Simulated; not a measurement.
## Te on Al(100), hollow start, 2x2 cell: photoemission fingerprints

What would XPS and UPS show for Te on Al(100), hollow start, 2x2 cell? Spin–orbit coupling is left out of the bands throughout.

Main program and level: unnamed code; DFT, PBE, plane-wave PAW, default files, scalar-relativistic.

### Step 1. Starting point

The cell holds 5 atoms: 5 Al. Its edges and angles: a = 2.857 Å, b = 2.857 Å, c = 23.080 Å, α = 90.0°, β = 90.0°, γ = 90.0°. It derives from Al. Vacuum lies along c.

### Step 2. The clean face

The clean face is the reference for what the added atoms change.

input.yaml

```yaml
crystal:
  lattice:
    - [2.856711396, 0.0, 0.0]
    - [0.0, 2.856711396, 0.0]
    - [0.0, 0.0, 23.08]
  atoms:
    - { symbol: Al, position: [0.0, 0.0, 0.675043328] }
    - { symbol: Al, position: [0.5, 0.5, 0.587521664] }
    - { symbol: Al, position: [0.0, 0.0, 0.5] }
    - { symbol: Al, position: [0.5, 0.5, 0.412478336] }
    - { symbol: Al, position: [0.0, 0.0, 0.324956672] }
kpoints:
  mp_grid: { grid: [14, 14, 1] }
scf:
  occupations: { method: fermi_dirac, width: 0.05 }
  n_extra_bands: 12
hamiltonian:
  xc: pbe
  pseudopotentials: { kind: paw }
output:
  forces: true
  write_potential: true
  volumetric_format: []
  dos:
    projected: true
    de: 0.05
    e_range: [-30, 12]
    method: { smearing: { sigma: 0.1, scheme: gaussian } }
efield:
  axis: 3
  dipole_correction: true
relax:
  f_tol: 0.03
  max_steps: 50
  constraints: [{ sites: [2, 3, 4] }]
```

Run with:

```
dft run input.yaml --threads 4 --pin off --max-ram 12288MiB --backend cpu --events-out ev --progress --plain --runs-dir out
```

Numbers of over 12 decimals in the logs are rounded to 6 here.

The program printed:

```text
scf.n_extra_bands = 12 over 8 filled bands (N_el = 15.0): the run solves 20 bands
Engine: dft, x86_64-unknown-linux-gnu
Pseudopotentials: kind: paw
Pseudopotential: Al, paw, valence charge 3, recommended cutoff 420 eV (normal), Al.paw
Functional definition: PBE
  parameter kappa = 0.804
  parameter beta = 0.066725
  exchange = pbe_x(kappa = kappa, mu = beta*pi^2/3)
  correlation = pbe_c(beta = beta)
Crystal: 5 atoms, lattice volume = 188.351 Å³
Basis set: ecut = 420 eV, 3697 PW (Γ), exchange–correlation on 40×40×320 points (8 copies of the dense FFT grid, shifted against one another)
Bands: 20, of which v1, the nominal top of the filled ones, is band 8 counted from 1 (7 counted from 0)
Symmetry: 8 space group operations
k-points: 36 of 196
Non-local potential: Al, projectors of the file, l = 0: 2, l = 1: 2, l = 2: 1
PAW form: soft (Blöchl's): semilocal exchange-correlation on the pseudo side does not see the compensation charge
PAW one-centre angular grid: Al, 110 points (default); XC on 64 Gauss nodes
Initial density: superposition of atomic densities (neutral atoms: chi_scale 0, normalization atom), corrected by the library's trained network
Initial wavefunctions: pseudopotential atomic-orbital guess
Functional: x = pbe(κ = 0.804, μ = 0.219515), c = pbe(β = 0.066725)
SCF iter   1: F=—  HF=-2686.563468 eV  |F-HF|=—  |Δ(HF+E_count)|=         —  Δρ=1.00e-3  dr2=5.78e-3  ethr=1.77e-3  p=0.000 e·Å  D=2.07e-14 V/Å  ΔV_dip=-0.00 eV  dr2_dipole=6.12e-7  V_vac-E_F(+/−)=4.17/4.17 eV  ⟨swp⟩=9.0  Hψ=5499  notcnv=0  defer=48
efield: sawtooth ramp at fractional position 0.9500 (placed from the atoms, in the widest stretch of the axis that holds none; the zero of the levels goes with the place), width 0.1000; the density the first Hamiltonian is built on has a dipole p = 0.000 e·Å; the dipole correction subtracts the counter field D = 2.07e-14 V/Å, which shifts the + side's vacuum level by -0.00 eV against the − side's; the planar-averaged density in the ramp window peaks in size at 1.2e-4 e/Å³
preconditioner: auto → LDOS  [metal: Δε(μ)=0.010 eV  Ē_g=8.641 eV  σ=0.050 eV  W_gap=0.05  n_scr=12 (ndim 8)  ℏωp=10.5 eV  f_vac=0.443  D(μ)=3.04/eV (n_scr^D=12)  β→1.0]
SCF iter   2: F=—  HF=-2686.563273 eV  |F-HF|=—  |Δ(HF+E_count)|=   1.95e-4  Δρ=3.86e-4  dr2=6.46e-4  ethr=3.85e-5  p=-0.000 e·Å  D=-7.05e-7 V/Å  ΔV_dip=0.00 eV  dr2_dipole=4.81e-7  V_vac-E_F(+/−)=4.29/4.29 eV  ⟨swp⟩=2.9  Hψ=1506  notcnv=0  defer=140
SCF iter   3: F=—  HF=-2686.563384 eV  |F-HF|=—  |Δ(HF+E_count)|=   1.11e-4  Δρ=1.05e-4  dr2=1.30e-4  ethr=4.31e-6  p=-0.000 e·Å  D=-2.58e-6 V/Å  ΔV_dip=0.00 eV  dr2_dipole=2.83e-8  V_vac-E_F(+/−)=4.29/4.29 eV  ⟨swp⟩=2.5  Hψ=892  notcnv=0  defer=140
iter 4 did not close the SCF: its close was put off for the readings that it lacked (scf_convergence_deferred on its scf_iter line)
SCF iter   4: F=-2686.563384 eV  HF=-2686.563380 eV  |F-HF|=4.02e-6  |Δ(HF+E_count)|=   3.75e-6  Δρ=3.29e-5  dr2=3.48e-6  ethr=8.69e-7  p=0.000 e·Å  D=7.74e-7 V/Å  ΔV_dip=-0.00 eV  dr2_dipole=1.31e-9  V_vac-E_F(+/−)=4.28/4.28 eV  ⟨swp⟩=2.3  Hψ=771  notcnv=0  defer=139
iter 5 did not close the SCF: its close was put off for the readings that it lacked (scf_convergence_deferred on its scf_iter line)
SCF iter   5: F=-2686.563385 eV  HF=-2686.563385 eV  |F-HF|=2.34e-7  |Δ(HF+E_count)|=   4.92e-6  Δρ=6.50e-6  dr2=1.37e-7  ethr=2.32e-8  p=0.000 e·Å  D=6.72e-8 V/Å  ΔV_dip=-0.00 eV  dr2_dipole=1.17e-10  V_vac-E_F(+/−)=4.28/4.28 eV  ⟨swp⟩=2.5  Hψ=994  notcnv=0  defer=139
SCF iter   6: F=-2686.563385 eV  HF=-2686.563385 eV  |F-HF|=5.95e-9  |Δ(HF+E_count)|=   2.63e-7  Δρ=1.50e-6  dr2=1.34e-8  ethr=9.15e-10  p=0.000 e·Å  D=3.15e-7 V/Å  ΔV_dip=-0.00 eV  dr2_dipole=5.81e-11  V_vac-E_F(+/−)=4.28/4.28 eV  ⟨swp⟩=13.4  Hψ=5196  notcnv=0
SCF 1 converged in 6 iterations: F = -2686.563385 eV  dr2 = 1.34e-8
  greatest PAW one-centre occupation: 0.476 electrons in one spin orbital (limit 2), on the Al atom at site 4 (counted from 0), in its partial waves of l = 0
relax step   1: F+E_penalty+E_count = -2686.56338523 eV  Δ(F+E_penalty+E_count) = +0.000e0 eV  max|allowed force component| = 7.741e-2 eV/Å  Δτ_max = 0.0000 Å  (6 SCF iters, dr2 threshold 2.25e-5 eV, accepted)
Initial density: handed on by an earlier stage of this run
Initial wavefunctions: those handed on with the density
iter 1 solved again at ethr=1.84e-4 eV; its pass at ethr=3.10e-3 eV (dr2=2.76e-2 eV) is discarded
SCF iter   1: F=—  HF=-2686.567428 eV  |F-HF|=—  |Δ(HF+E_count)|=         —  Δρ=9.74e-4  dr2=2.57e-2  ethr=1.84e-4  p=0.000 e·Å  D=3.11e-7 V/Å  ΔV_dip=-0.00 eV  dr2_dipole=6.61e-5  V_vac-E_F(+/−)=4.27/4.27 eV  ⟨swp⟩=2.0  Hψ=3077  notcnv=0  defer=165
efield: sawtooth ramp at fractional position 0.9500 (handed on by an earlier solve), width 0.1000; the density the first Hamiltonian is built on has a dipole p = 0.000 e·Å; the dipole correction subtracts the counter field D = 3.11e-7 V/Å, which shifts the + side's vacuum level by -0.00 eV against the − side's; the planar-averaged density in the ramp window peaks in size at 1.2e-6 e/Å³
preconditioner: auto → LDOS  [metal: Δε(μ)=0.017 eV  Ē_g=8.573 eV  σ=0.050 eV  W_gap=0.08  n_scr=12 (ndim 8)  ℏωp=10.5 eV  f_vac=0.437  D(μ)=3.34/eV (n_scr^D=12)  β→1.0]
SCF iter   2: F=—  HF=-2686.565453 eV  |F-HF|=—  |Δ(HF+E_count)|=   1.97e-3  Δρ=3.57e-4  dr2=1.93e-3  ethr=1.71e-4  p=0.000 e·Å  D=4.79e-4 V/Å  ΔV_dip=-0.01 eV  dr2_dipole=1.66e-4  V_vac-E_F(+/−)=4.28/4.29 eV  ⟨swp⟩=1.7  Hψ=616  notcnv=0  defer=165
SCF iter   3: F=—  HF=-2686.565228 eV  |F-HF|=—  |Δ(HF+E_count)|=   2.25e-4  Δρ=1.48e-4  dr2=2.77e-4  ethr=1.29e-5  p=0.001 e·Å  D=7.01e-4 V/Å  ΔV_dip=-0.02 eV  dr2_dipole=1.55e-5  V_vac-E_F(+/−)=4.27/4.29 eV  ⟨swp⟩=2.0  Hψ=888  notcnv=0  defer=165
SCF iter   4: F=—  HF=-2686.565211 eV  |F-HF|=—  |Δ(HF+E_count)|=   1.72e-5  Δρ=2.12e-5  dr2=3.01e-6  ethr=1.85e-6  p=0.001 e·Å  D=6.05e-4 V/Å  ΔV_dip=-0.01 eV  dr2_dipole=4.39e-8  V_vac-E_F(+/−)=4.27/4.29 eV  ⟨swp⟩=1.6  Hψ=613  notcnv=0  defer=165
SCF iter   5: F=—  HF=-2686.565542 eV  |F-HF|=—  |Δ(HF+E_count)|=   3.31e-4  Δρ=7.79e-6  dr2=4.05e-7  ethr=2.01e-8  p=0.001 e·Å  D=6.04e-4 V/Å  ΔV_dip=-0.01 eV  dr2_dipole=4.13e-8  V_vac-E_F(+/−)=4.27/4.29 eV  ⟨swp⟩=2.1  Hψ=932  notcnv=0  defer=165
SCF iter   6: F=-2686.565542 eV  HF=-2686.565542 eV  |F-HF|=7.14e-9  |Δ(HF+E_count)|=   1.48e-8  Δρ=1.95e-6  dr2=2.69e-8  ethr=6.67e-10  p=0.001 e·Å  D=6.12e-4 V/Å  ΔV_dip=-0.01 eV  dr2_dipole=1.06e-8  V_vac-E_F(+/−)=4.27/4.29 eV  ⟨swp⟩=15.1  Hψ=4861  notcnv=0
SCF 2 converged in 6 iterations: F = -2686.565542 eV  dr2 = 2.69e-8
  greatest PAW one-centre occupation: 0.477 electrons in one spin orbital (limit 2), on the Al atom at site 0 (counted from 0), in its partial waves of l = 0
relax step   2: F+E_penalty+E_count = -2686.56554158 eV  Δ(F+E_penalty+E_count) = -2.156e-3 eV  max|allowed force component| = 2.182e-2 eV/Å  Δτ_max = 0.0635 Å  (6 SCF iters, accepted)
NSCF: frozen V_eff on 36 k-points
the band table was solved once a step of the walk had ended and its energy, with any forces and stress, was formed, with the checks that follow a solve (6160 applications of the Hamiltonian). They found nothing against the state; the energy, forces and stress were not computed again (output.eigenvalues in the input reference)
WARN: The input density's exchange-correlation potential varies sharply where the density is thin. Do not read a vacuum level from v_tot or v_xc, or from such a field of the output density. On a cell that repeats whose density bears no net charge and no dipole along the vacuum's axis use v_es (v_loc + v_h of the components); under efield.dipole_correction with no amplitude use v_es + v_field, which holds any external [...]
SCF converged after 6 iterations
Free energy (F): -2686.565542 eV
Harris-Foulkes:  -2686.565542 eV  (|F-HF|=7.14e-9)
Internal energy: -2686.540505 eV  (E = F + TS)
E sigma→0 (E₀):  -2686.553023 eV
Entropy (-TS):   -0.025036 eV (-5.007 meV/atom)
Fermi energy:    1.121737 eV
Dipole field:    D = 0.000755 V/Å  (p = 0.000786 e·Å, saw-weighted, corrected)
Work function:   Φ+ = 4.2723 eV   Φ− = 4.2897 eV
Levels:          The Fermi level and band energies are counted from a zero that moves with the ramp; work functions are not
--- Per-component energies (eV) ---
  E_band       = -44.783108
  E_kinetic    = 108.490489
  E_local      = -2947.065167  (includes V_loc(G=0)·N_el)
  E_nonlocal   = 52.319272
  E_hartree    = 1450.174435
  E_xc         = -195.653782
  E_vxc        = -140.717444  (∫ρ·V_xc dr)
  E_paw        = -2336.479909  (= ΣΔE_a)
  E_vpaw       = -18.155421  (= ΣTr[D̂ρ^β])
  E_aug_tail   = -0.000011  (compensation charges beyond the density's cutoff)
  E_efield     = 0.000000  (sawtooth field / dipole correction)
  E_vefield    = -0.000208  (∫n·V_field dr)
  E_ewald      = 1181.674167
  E_smearing   = -0.025036  (= −TS)
  E_closure    = -0.000000  (closes the sum)
  Σ components = -2686.565542   (vs F -2686.565542, Δ=0.00e0)
--- Forces (eV/Å), atoms counted from 1 ---
  atom   1  Al    -0.00000000     0.00000000    -0.01418731
  atom   2  Al     0.00000000    -0.00000000     0.02182274
  atom   3  Al     0.00000000     0.00000000     0.08292744
  atom   4  Al    -0.00000000    -0.00000000    -0.00649624
  atom   5  Al    -0.00000000    -0.00000000    -0.08409905
  max |Σ_I F_I| component: 3.24e-5 eV/Å
--- Band table (eV; the first three rows and the last of 36) ---
  k-point 0: bands = [... 4 lower, -2.8504, -0.9852, 2.0760, 4.1664, 5.0401, 6.1710, 6.3111, 6.7111, ... 8 higher]
  k-point 1: bands = [... 4 lower, -2.7607, -0.8995, 2.1603, 4.2520, 5.0173, 5.1425, 5.8641, 6.2814, ... 8 higher]
  k-point 2: bands = [... 4 lower, -2.4922, -0.6429, 2.3760, 3.0957, 3.8695, 4.5609, 5.2711, 5.4119, ... 8 higher]
  k-point 35: bands = [... 4 lower, -0.1533, -0.0682, 0.6085, 0.7750, 0.7750, 1.0606, 2.1221, 2.4564, ... 8 higher]
--- Relaxed structure (2 steps of the walk, 2 accepted, 0 SCFs on fresh bases) ---
  F+E_penalty+E_count = -2686.56554158 eV   max|allowed force component| = 2.182e-2 eV/Å
  atoms:
    - { symbol: Al, position: [4.318043380633038e-18, 0.0, 0.677794] }
    - { symbol: Al, position: [0.5, 0.5, 0.588761] }
    - { symbol: Al, position: [0.0, 0.0, 0.500000] }
    - { symbol: Al, position: [0.5, 0.5, 0.412478] }
    - { symbol: Al, position: [0.0, 0.0, 0.324957] }
```

Wall time 26 s (4 threads of AMD EPYC (Zen 3), shared host); peak memory 0.49 GiB.

Step by step:

| step | energy less that of the first step (eV) | largest force component (eV/Å) |
| --- | --- | --- |
| 1 | 0.0000 | 0.0774 |
| 2 | -0.0022 | 0.0218 |

Forces are held to the 8 operations that the run works with; a distortion that breaks them can't arise in this run.

The atoms that moved most (Å):

| atom | dx | dy | dz | length |
| --- | --- | --- | --- | --- |
| Al1 | 0.000 | 0.000 | 0.063 | 0.063 |
| Al2 | 0.000 | 0.000 | 0.029 | 0.029 |

The relaxed structure:

```xyz
5
Lattice="2.8567 0.0000 0.0000 0.0000 2.8567 0.0000 0.0000 0.0000 23.0800" Properties=species:S:1:pos:R:3
Al    0.0000    0.0000   15.6435
Al    1.4284    1.4284   13.5886
Al    0.0000    0.0000   11.5400
Al    1.4284    1.4284    9.5200
Al    0.0000    0.0000    7.5000
```

This step gave:

```
free energy                                    : -2686.5655 eV
energy at zero smearing                        : -2686.5530 eV
smearing term TS                               : 0.02504 eV
Fermi energy                                   : 1.122 eV
symmetry operations                            : 8
zero of energy                                 : Fermi level
share of occupied states in no projected shell : 0.015 of the occupied states in the window
DOS at the Fermi level                         : 3.269 states/eV/cell
work function, upper face                      : 4.274 eV
work function, lower face                      : 4.288 eV
```

The DOS has structure finer than the step of the table below, so its rows give means over 0.5 eV, whole bins alone (the curve runs from -12.5 to 4.92 eV). Peaks (eV: height): total -1.77: 3.60, 0.03: 3.45, 2.42: 3.85, 3.23: 3.21, 3.83: 3.32, 4.22: 4.66, 4.83: 4.39; Al 3p -1.77: 2.47, 0.03: 2.52, 2.42: 2.37, 3.02: 2.08, 3.83: 2.12, 4.22: 2.83, 4.83: 2.52; Al 3s -6.08: 0.817, -3.17: 0.902, -1.77: 1.06, 0.82: 1.02, 2.42: 1.07, 3.23: 0.856, 4.22: 0.879.

DOS against E, zero at the Fermi level; means over each step; values in states/eV/cell:

| E (eV) | total | Al 3p | Al 3s |
| --- | --- | --- | --- |
| -11.5 | 0 | 0 | 0 |
| -11.0 | 0.0287 | 0.00541 | 0.0233 |
| -10.5 | 0.340 | 0.111 | 0.229 |
| -10.0 | 0.417 | 0.203 | 0.213 |
| -9.5 | 0.649 | 0.345 | 0.303 |
| -9.0 | 0.735 | 0.436 | 0.297 |
| -8.5 | 0.825 | 0.514 | 0.309 |
| -8.0 | 0.919 | 0.573 | 0.344 |
| -7.5 | 1.20 | 0.769 | 0.428 |
| -7.0 | 0.997 | 0.656 | 0.338 |
| -6.5 | 1.06 | 0.680 | 0.376 |
| -6.0 | 1.66 | 1.07 | 0.576 |
| -5.5 | 1.25 | 0.816 | 0.427 |
| -5.0 | 1.69 | 1.08 | 0.589 |
| -4.5 | 1.15 | 0.768 | 0.368 |
| -4.0 | 1.84 | 1.14 | 0.679 |
| -3.5 | 1.77 | 1.15 | 0.596 |
| -3.0 | 1.81 | 1.20 | 0.589 |
| -2.5 | 2.04 | 1.33 | 0.667 |
| -2.0 | 2.20 | 1.56 | 0.591 |
| -1.5 | 1.82 | 1.31 | 0.471 |
| -1.0 | 2.30 | 1.60 | 0.632 |
| -0.5 | 2.30 | 1.59 | 0.624 |
| 0.0 | 2.20 | 1.65 | 0.464 |
| 0.5 | 1.83 | 1.17 | 0.564 |
| 1.0 | 2.74 | 1.84 | 0.720 |
| 1.5 | 2.38 | 1.60 | 0.593 |
| 2.0 | 2.38 | 1.60 | 0.567 |
| 2.5 | 2.97 | 1.88 | 0.774 |
| 3.0 | 2.56 | 1.68 | 0.562 |
| 3.5 | 2.64 | 1.63 | 0.558 |
| 4.0 | 3.43 | 2.03 | 0.628 |
| 4.5 | 3.24 | 1.84 | 0.510 |

Maxima picked by a test of local sharpness, so broad peaks and shoulders can be missing; peaks within 0.45 eV of a curve's cut are left out. Valence peaks, by row:

| photon energy (eV) | binding energy (eV) | height (% of the maximum within 13 eV) | main shell | its share (%) |
| --- | --- | --- | --- | --- |
| 21.2 | 6.05 | 70.08 | Al 3s | 82.87 |
| 21.2 | 5 | 76.54 | Al 3s | 82.65 |
| 21.2 | 3.25 | 91.82 | Al 3s | 81.77 |
| 21.2 | 2.5 | 94.9 | Al 3s | 81.01 |
| 21.2 | 1.8 | 97.55 | Al 3s | 77.59 |
| 21.2 | 0.8 | 100 | Al 3s | 78.44 |
| 40.8 | 6.05 | 63.01 | Al 3s | 56.53 |
| 40.8 | 5 | 69.35 | Al 3s | 55.97 |
| 40.8 | 3.2 | 85.25 | Al 3s | 53.92 |
| 40.8 | 2.5 | 90.29 | Al 3s | 52.77 |
| 40.8 | 1.8 | 98.84 | Al 3p | 52.68 |
| 40.8 | 0.8 | 100 | Al 3p | 52.3 |
| 900 | 6.05 | 69.71 | Al 3s | 80.77 |
| 900 | 5 | 76.13 | Al 3s | 80.55 |
| 900 | 3.25 | 91.42 | Al 3s | 79.65 |
| 900 | 2.5 | 94.39 | Al 3s | 78.82 |
| 900 | 1.8 | 97.55 | Al 3s | 75.16 |
| 900 | 0.8 | 100 | Al 3s | 76.18 |
| 1487 | 6.05 | 71.25 | Al 3s | 88.06 |
| 1487 | 5 | 77.72 | Al 3s | 87.91 |
| 1487 | 3.25 | 92.93 | Al 3s | 87.31 |
| 1487 | 2.5 | 95.51 | Al 3s | 86.74 |
| 1487 | 1.8 | 97.02 | Al 3s | 84.18 |
| 1487 | 0.8 | 100 | Al 3s | 84.93 |
| 9252 | 6.05 | 73.48 | Al 3s | 98.44 |
| 9252 | 5 | 80.02 | Al 3s | 98.42 |
| 9252 | 3.75 | 94.86 | Al 3s | 98.49 |
| 9252 | 3.25 | 95.12 | Al 3s | 98.33 |
| 9252 | 2.55 | 97.18 | Al 3s | 98.26 |
| 9252 | 1.8 | 96.2 | Al 3s | 97.86 |
| 9252 | 0.8 | 100 | Al 3s | 97.98 |

From the Fermi level. The planar mean, electrostatic potential by z:

| z (Å) | planar mean, electrostatic potential (eV) |
| --- | --- |
| 0.0 | 4.28 |
| 0.5 | 4.28 |
| 1.0 | 4.29 |
| 1.5 | 4.29 |
| 2.0 | 4.29 |
| 2.5 | 4.29 |
| 3.0 | 4.29 |
| 3.5 | 4.29 |
| 4.0 | 4.28 |
| 4.5 | 4.26 |
| 5.0 | 4.20 |
| 5.5 | 3.96 |
| 6.0 | 3.14 |
| 6.5 | 0.550 |
| 7.0 | -4.66 |
| 7.5 | -5.87 |
| 8.0 | -5.09 |
| 8.5 | -2.11 |
| 9.0 | -5.07 |
| 9.5 | -6.06 |
| 10.0 | -5.30 |
| 10.5 | -2.17 |
| 11.0 | -4.97 |
| 11.5 | -6.07 |
| 12.0 | -5.36 |
| 12.5 | -2.04 |
| 13.0 | -4.61 |
| 13.5 | -6.03 |
| 14.0 | -5.55 |
| 14.5 | -2.19 |
| 15.0 | -4.14 |
| 15.5 | -5.84 |
| 16.0 | -5.41 |
| 16.5 | -0.962 |
| 17.0 | 2.67 |
| 17.5 | 3.81 |
| 18.0 | 4.15 |
| 18.5 | 4.24 |
| 19.0 | 4.26 |
| 19.5 | 4.27 |
| 20.0 | 4.27 |
| 20.5 | 4.27 |
| 21.0 | 4.27 |
| 21.5 | 4.27 |
| 22.0 | 4.27 |
| 22.5 | 4.28 |

The spectra weight each projected shell by its atomic cross section (Dirac–Hartree–Slater) and angular factor, for linear light with the analyser at 0° from the polarisation. Broadening, on top of any smearing of the DOS itself: a Gaussian of 0.3 eV and a Lorentzian of 0.2 eV plus 0.08 times the binding energy (full widths), Fermi edge at 300 K. Each atom is damped by exp[−depth/(λ cos θ)], θ = 0° from the normal, λ from the universal curve. Curves are cut 10 eV under the photon energy, above any shell that the free atom's threshold puts out of reach, or at the lower edge of the window: 11.2 eV at 21.2 eV, 12.5 eV at 40.8 eV, 12.5 eV at 900 eV, 12.5 eV at 1486.7 eV and 12.5 eV at 9251.7 eV. Dipole terms alone, which is rough above 3 keV; no background, satellites or final-state effects.

Share of each shell in the spectrum's area (%), by photon energy:

| shell | 21.2 eV | 40.8 eV | 900 eV | 1486.7 eV | 9251.7 eV |
| --- | --- | --- | --- | --- | --- |
| Al 3s | 81.7 | 53.7 | 79.6 | 87.3 | 98.3 |
| Al 3p | 18.3 | 46.3 | 20.4 | 12.7 | 1.7 |

Cross sections used, in Mb an electron:

| shell | 21.2 eV | 40.8 eV | 900 eV | 1486.7 eV | 9251.7 eV |
| --- | --- | --- | --- | --- | --- |
| Al 3s | 0.15 | 0.15 | 0.0011 | 3.5e-4 | 2.9e-6 |
| Al 3p | 0.070 | 0.10 | 1.9e-4 | 4.0e-5 | 5.9e-8 |

At the Fermi level the DOS is 3.27 states/eV a cell, and on the broadened curves Al 3p holds 72 % of the total there.

(Part 1 of 4 ends here.)

[Logs are printed without paths, hosts, clocks, repeated set-up lines and the standing remarks that a program may print on its own settings, such as how far it seeks lower states.]

[Hosts, paths, dates, database ids (printed as entryN), source tags and the programs' standing remarks are cut or masked in the printed files.]

[Maps of the electrostatic potential energy from the program leave out the sawtooth potential of an applied field or a dipole correction, so their vacuum need not be flat; work functions include it.]
